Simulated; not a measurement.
# GeCl2 (model cell, started as rutile): following an unstable mode, part 3 of 3

Which phase does GeCl2 (model cell, started as rutile) fall into along its unstable mode, and how much energy does it gain?

DFT r2SCAN, scalar-relativistic, plane waves, PAW.

So far. Step 5 (Energy along the mode, all amplitudes (two of the runs …): The lowest of the steps tried is at 0.14 Å, 7.36 meV/atom below the parent; the bottom of the well need not coincide with a step. Step 7 (The new phase in its own primitive cell): The largest force component left is 0.18 meV/Å and the pressure is 0.000 GPa, within the tolerances set. The cell now holds 29.08 Å³/atom.

The structure was built from a prototype and need not be the compound's stable phase.

### Step 8. Modes of the new phase, k-mesh 6×4×4

A relaxed structure may still be a saddle point, so its zone-centre modes are computed. The response to a homogeneous field gives the Born charges and the dielectric tensor.

input.yaml reads:

```yaml
crystal:
  lattice:
    - [3.8159761611, 0.0, 0.0]
    - [0.0, 6.881826485, 0.0]
    - [0.0, 0.0, 6.6451126837]
  atoms:
    - { symbol: Ge, position: [0.0, 0.7227948612, 0.0375419642] }
    - { symbol: Ge, position: [0.5, 0.2772051388, 0.5375419642] }
    - { symbol: Cl, position: [0.0, 0.4387695179, 0.2160552484] }
    - { symbol: Cl, position: [0.0, 0.1314693866, 0.7335175129] }
    - { symbol: Cl, position: [0.5, 0.5612304821, 0.7160552484] }
    - { symbol: Cl, position: [0.5, 0.8685306134, 0.2335175129] }
kpoints:
  mp_grid: { grid: [6, 4, 4] }
hamiltonian:
  xc: r2scan
scf:
  occupations: { method: fixed }
output:
  eigenvalues: true
phonons:
  method: dfpt
  dielectric: true
  rigid_motions: translations
```

On the command line:

```
$ dft run input.yaml --threads 8 --pin off --max-ram 14336MiB --backend cpu --events-out ev --progress --plain --runs-dir out
```

Numbers of over 12 decimals in the logs are rounded to 6 here.

Output:

```text
[...]
Crystal: 6 atoms, lattice volume = 174.507 Å³
Basis set: ecut = 500 eV, 4421 PW (Γ), exchange–correlation on 150×270×250 points (125 copies of the dense FFT grid, shifted against one another)
Bands: 34, of which v1, the nominal top of the filled ones, is band 28 counted from 1 (27 counted from 0)
Symmetry: 4 space group operations
k-points: 52 of 96 (irreducible under 1 space group operation, time reversal used)
[...]
SCF iter   1: F=—  HF=-12944.895496 eV  |F-HF|=—  |Δ(HF+E_count)|=         —  Δρ=5.27e-3  dr2=3.35e-2  dr2_τ=1.77e-2  ethr=1.77e-3  ⟨swp⟩=5.0  Hψ=6417  notcnv=0  defer=207
[...]
SCF iter  10: F=-12944.911359 eV  HF=-12944.911359 eV  |F-HF|=5.46e-12  |Δ(HF+E_count)|=  1.89e-10  Δρ=9.13e-8  dr2=2.37e-11  dr2_τ=1.76e-12  ethr=1.00e-12  ⟨swp⟩=13.5  Hψ=10699  notcnv=0
SCF 1 converged in 10 iterations: F = -12944.911359 eV  dr2 = 2.37e-11
[...]
── the response to a field inside a basis, on 6×4×4 k-points: an SCF that follows is theirs, and a resumed run solves both again ──
Bands: 29, of which v1, the nominal top of the filled ones, is band 28 counted from 1 (27 counted from 0)
k-points: 12 of 96 (time reversal used)
[...]
Eigensolver: Dense (12 Hₖ)
SCF iter   1: F=—  HF=-12944.811664 eV  |F-HF|=—  |Δ(HF+E_count)|=         —  Δρ=3.80e-4  dr2=6.01e-5  dr2_τ=3.90e-5  ethr=1.00e-1
[...]
SCF iter   5: F=-12944.811836 eV  HF=-12944.811836 eV  |F-HF|=1.67e-8  |Δ(HF+E_count)|=   9.39e-8  Δρ=2.77e-6  dr2=2.27e-8  dr2_τ=6.03e-10  ethr=2.50e-10
SCF 1 converged in 5 iterations: F = -12944.811836 eV  dr2 = 2.27e-8
[...]
SCF converged after 10 iterations
Free energy (F): -12944.911359 eV
[...]
Internal energy: -12944.911359 eV  (E = F + TS)
E sigma→0 (E₀):  -12944.911359 eV
Fermi energy:    2.064522 eV
[...]
--- Band table (eV; the first three rows and the last of 52) ---
  k-point 0: bands = [... 24 lower, 0.2964, 0.4325, 0.4742, 1.9860, 4.7271, 5.0331, 6.0894, 7.1016, ... 2 higher]
  k-point 1: bands = [... 24 lower, 0.2771, 0.3788, 0.7385, 1.6631, 4.9041, 5.2056, 6.2671, 6.9751, ... 2 higher]
  k-point 2: bands = [... 24 lower, 0.2680, 0.2680, 1.0866, 1.0866, 5.2455, 5.2455, 6.7040, 6.7040, ... 2 higher]
  k-point 51: bands = [... 24 lower, 0.0741, 0.0741, 0.7270, 0.7270, 6.0150, 6.0150, 6.6322, 6.6322, ... 2 higher]
[...]
ASR residual: 1.028e-3 → 0.000e0 eV/Å²; symmetrization residual: 2.919e-5 eV/Å²
  ASR residual per site (eV/Å²): 3.48e-5 3.48e-5 1.03e-3 1.15e-4 1.03e-3 1.15e-4
[...]
ε∞ (high-frequency dielectric tensor):
        4.122791     0.000000     0.000000
        0.000000     3.560397     0.000000
        0.000000     0.000000     3.671074
  ε⁰ (static dielectric tensor: ions relaxed, cell fixed):
       25.382014    -0.000000     0.000000
       -0.000000     5.889138     0.000000
        0.000000     0.000000     7.842751
  ε⁰ − ε∞ (ionic part):
       21.259223    -0.000000     0.000000
       -0.000000     2.328742     0.000000
        0.000000     0.000000     4.171677
  softest optical mode at Γ: 43.18 cm⁻¹; the repairs (sum rule, projections) moved no ω² at Γ by more than (3.46 cm⁻¹)²
  Born effective charges Z* (e; rows j = field, columns β = displacement):
    site 0:
         3.36540   -0.00000    0.00000
         0.00000    2.45237    0.11130
         0.00000   -0.53219    2.46723
    site 1:
         3.36540    0.00000    0.00000
        -0.00000    2.45237   -0.11130
         0.00000    0.53219    2.46723
    site 2:
        -0.76864    0.00000   -0.00000
         0.00000   -1.56941    1.14288
        -0.00000    1.44017   -1.61181
    site 3:
        -2.59676    0.00000   -0.00000
         0.00000   -0.88296    0.77030
        -0.00000    0.46167   -0.85542
    site 4:
        -0.76864   -0.00000   -0.00000
        -0.00000   -1.56941   -1.14288
        -0.00000   -1.44017   -1.61181
    site 5:
        -2.59676   -0.00000   -0.00000
        -0.00000   -0.88296   -0.77030
        -0.00000   -0.46167   -0.85542
  Z* charge neutrality: 8.405e-3 e pre-enforcement
  solved inside a basis spanned on kpoints, on 6×4×4 k-points, its susceptibility summed on 10×6×6: ε∞ is read to err by 1.6e-2, Z* by 1.9e-2 e (field_mesh: kpoints solves on kpoints); Z* is corrected for what the basis lacks
  optical modes at Γ without the LO–TO term, one row a degenerate level:
      ω (cm⁻¹)  modes    IR ((D/Å)²/amu)
         43.18      1             0.0064
         45.32      1             0.0000
         49.23      1             0.0947
         76.75      1             0.0000
         90.65      1             0.9947
         95.23      1            13.7662
         99.88      1             0.1247
        111.27      1             0.0000
        115.93      1             2.9750
        123.75      1             0.3055
        141.01      1             0.2796
        226.41      1             6.3428
        239.33      1             6.5635
[...]
optical modes at Γ + LO–TO along q̂ = [1.0000, 0.0000, 0.0000]:
      ω (cm⁻¹)  modes    IR ((D/Å)²/amu)
[...]
optical modes at Γ + LO–TO along q̂ = [0.0000, 1.0000, 0.0000]:
      ω (cm⁻¹)  modes    IR ((D/Å)²/amu)
[...]
optical modes at Γ + LO–TO along q̂ = [0.0000, 0.0000, 1.0000]:
      ω (cm⁻¹)  modes    IR ((D/Å)²/amu)
[...]
76.75      1             0.0000
         95.23      1            13.7662
         99.88      1             0.1247
        100.31      1             0.2921
        111.27      1             0.0000
        115.93      1             2.9750
        126.90      1             0.1766
        141.01      1             0.2796
        226.41      1             6.3428
        256.68      1             0.5680
        315.11      1            10.3023
        320.03      1             3.7681
```

The job ended after 8.5 min (8 threads of Arm Neoverse N1, shared host; peak memory 4.1 GiB; 66 min of CPU time).

This step gave:

```yaml
sum_rule_residual_before_enforcement: 0.001028 eV/Å²
miss_of_the_charge_sum_rule: 0.008405 e
estimated_error_of_the_dielectric_tensor: 0.01619
estimated_error_of_the_born_charges: 0.01889 e
point_group: mm2
highest_optical_mode_at_the_zone_centre_no_lo_to_term: 320.0 cm⁻¹
lowest_optical_zone_centre_mode: 43.18 cm⁻¹
mean_high_frequency_dielectric_constant: 3.785
largest_born_charge_third_of_the_trace: 2.762 e
mean_static_dielectric_constant: 13.04
top_of_the_zone_centre_spectrum_with_the_field: 348.6 cm⁻¹
```

Without the LO-TO term. Patterns of degenerate modes are one choice out of their space. The modes at Γ (shares of kinetic energy by element, %):

```tsv
mode	frequency (cm⁻¹)	symmetry	Ge %	Cl %
1	0.0	acoustic	51	49
2	0.0	acoustic	51	49
3	0.0	acoustic	51	49
4	43.2	B2	23	77
5	45.3	A2	90	10
6	49.2	A1	10	90
7	76.8	A2	1	99
8	90.7	A1	49	51
9	95.2	B1	49	51
10	99.9	B2	38	62
11	111.3	A2	10	90
12	115.9	B1	0	100
13	123.8	A1	19	81
14	141.0	B2	21	79
15	226.4	B2	37	63
16	239.3	A1	31	69
17	269.9	A1	41	59
18	320.0	B2	30	70
```

Displacements in mode 4 (43.2 cm⁻¹), the largest set to 1:
```
Ge1  0.00  0.32  0.37
Ge2  0.00  0.32 -0.37
Cl3  0.00 -0.20 -0.60
Cl4  0.00 -0.46 -1.00
Cl5  0.00 -0.20  0.60
Cl6  0.00 -0.46  1.00
```

Displacements in mode 18 (320.0 cm⁻¹), the largest set to 1:
```
Ge1  0.00 -0.36  0.47
Ge2  0.00 -0.36 -0.47
Cl3  0.00  1.00 -0.64
Cl4  0.00 -0.25  0.40
Cl5  0.00  1.00  0.64
Cl6  0.00 -0.25 -0.40
```

Optical modes at the zone centre, without and with the macroscopic field of the longitudinal modes; each column is sorted by frequency, so a row need not hold one and the same mode. Modes with and without the field, by row:

```tsv
rank among optical modes	no field (cm⁻¹)	q along (1, 0, 0) (cm⁻¹)	q along (0, 1, 0) (cm⁻¹)	q along (0, 0, 1) (cm⁻¹)
1	43.2	43.2	43.3	43.2
2	45.3	45.3	45.3	45.3
3	49.2	49.2	49.2	50.6
4	76.8	76.8	76.8	76.8
5	90.7	90.7	90.7	95.2
6	95.2	99.9	95.2	99.9
7	99.9	111.3	101.1	100.3
8	111.3	112.3	111.3	111.3
9	115.9	123.8	115.9	115.9
10	123.8	141	123.8	126.9
11	141	226.4	142.9	141
12	226.4	239.3	239.3	226.4
13	239.3	244	259.8	256.7
14	269.9	269.9	269.9	315.1
15	320	320	348.6	320
```

Born charge (rows field, columns displacement) (e), principal values of the symmetric part by kind of site:

```tsv
atom	atoms with these values	low	middle	high	mean
Ge1	2	2.25	2.67	3.37	2.76
Cl3	2	-2.88	-0.77	-0.30	-1.32
Cl4	2	-2.60	-1.49	-0.25	-1.45
```

In full for Ge1:

```
 3.37  0.00  0.00
 0.00  2.45  0.11
 0.00 -0.53  2.47
```

High-frequency dielectric tensor:

```
4.12 0.00 0.00
0.00 3.56 0.00
0.00 0.00 3.67
```

Static dielectric tensor (ions relaxed, fixed cell):

```
25.38  0.00  0.00
 0.00  5.89  0.00
 0.00  0.00  7.84
```

Transverse modes. Lines of the infrared spectrum (strongest = 100):

```tsv
position (cm⁻¹)	label	relative intensity
43	B2	0.0
45	A2	0.0
49	A1	0.7
77	A2	0.0
91	A1	7.2
95	B1	100
100	B2	0.9
111	A2	0.0
116	B1	22
124	A1	2.2
141	B2	2.0
226	B2	46
239	A1	48
270	A1	25
320	B2	27
```

Before it was imposed, the acoustic sum rule was missed by 0.0010 eV/Å² and the charge sum rule by 0.0084 e. Small misses are needed for a sound result but don't prove that mesh and cutoff are converged. The lowest optical mode is real, 43.2 cm⁻¹.

### Step 9. The phases reached

The phases reached along the modes that were followed are set side by side.

Energies are those of the first relaxation, on the mesh of the frozen mode; space group, volume and gap are those of the last relaxation. Phases, by row:

```tsv
mode frozen in	space group	energy from parent (meV/atom)	volume (Å³/atom)	gap on mesh (eV)	lowest zone-centre optical mode (cm⁻¹)	largest shift (Å)
parent	P4_2/mnm	0	26.27	2.197	–	–
q = (0, 0, -0.5), 105i cm⁻¹	Cmcm	-18.13	27.59	2.273	–	0.383
q = (0, 0, -0.5), 105i cm⁻¹	P4_12_12	-52.41	29.55	3.086	–	0.591
q = (0, 0, -0.5), 105i cm⁻¹	P4_32_12	-52.41	29.55	3.086	–	0.591
q = (0, 0, 0), 101i cm⁻¹	Pmn2_1	-32.5	29.08	2.661	43.2	0.617
q = (0, 0, 0), 101i cm⁻¹	Amm2	-9.32	27.46	2.269	-113.3	0.247
q = (0, 0, 0), 101i cm⁻¹	Pmn2_1	-32.5	29.08	2.663	43.2	0.62
```

### Step 10. What came out

```json
{
  "unstable mode of the parent": "q = (0, 0, 0), 101i cm⁻¹",
  "depth at the lowest point sampled": "7.36 meV/atom",
  "largest atomic shift at that point": "0.14 Å",
  "space group reached (within 0.01 Å)": "Pmn2_1",
  "energy gained over the parent (first relaxation, on the mesh of the frozen mode)": "32.5 meV/atom",
  "volume per atom, phase reached": "29.1 Å³",
  "gap on the k-mesh, phase reached": "2.66 eV",
  "lowest optical zone-centre mode, phase reached": "43.2 cm⁻¹",
  "highest optical mode at the zone centre (no LO-TO term), phase reached": "320 cm⁻¹"
}
```

In words: Along this mode the structure falls into Pmn2_1, 32.5 meV/atom below the parent. At the parent's cell the well is 7.36 meV/atom deep on the steps tried, with its lowest point at a shift of 0.14 Å. Relaxing atoms and cell changes the gain by +25.14 meV/atom against the lowest step (energies at zero smearing). Most of the total comes from this relaxation. The new phase has no imaginary mode at the zone centre of its cell; other wavevectors were not checked. Of the 6 patterns followed to their end from this parent, this one ends 19.9 meV/atom above the lowest, P4_12_12. Each path keeps the symmetry of its pattern, so a lower phase may lie along a pattern not tried. The q mesh is too sparse to interpolate, so only the solved wavevectors are given. The program warns that the interpolation holds no quadrupole term, so branches close to Γ can be off in this crystal. The starting cell was built on a prototype and not taken from a measurement, so the phase need not exist.

[Logs are printed without paths, hosts, clocks, repeated set-up lines and the standing remarks that a program may print on its own settings, such as how far it seeks lower states.]

[Hosts, paths, dates, database ids (printed as entryN), source tags and the programs' standing remarks are cut or masked in the printed files.]
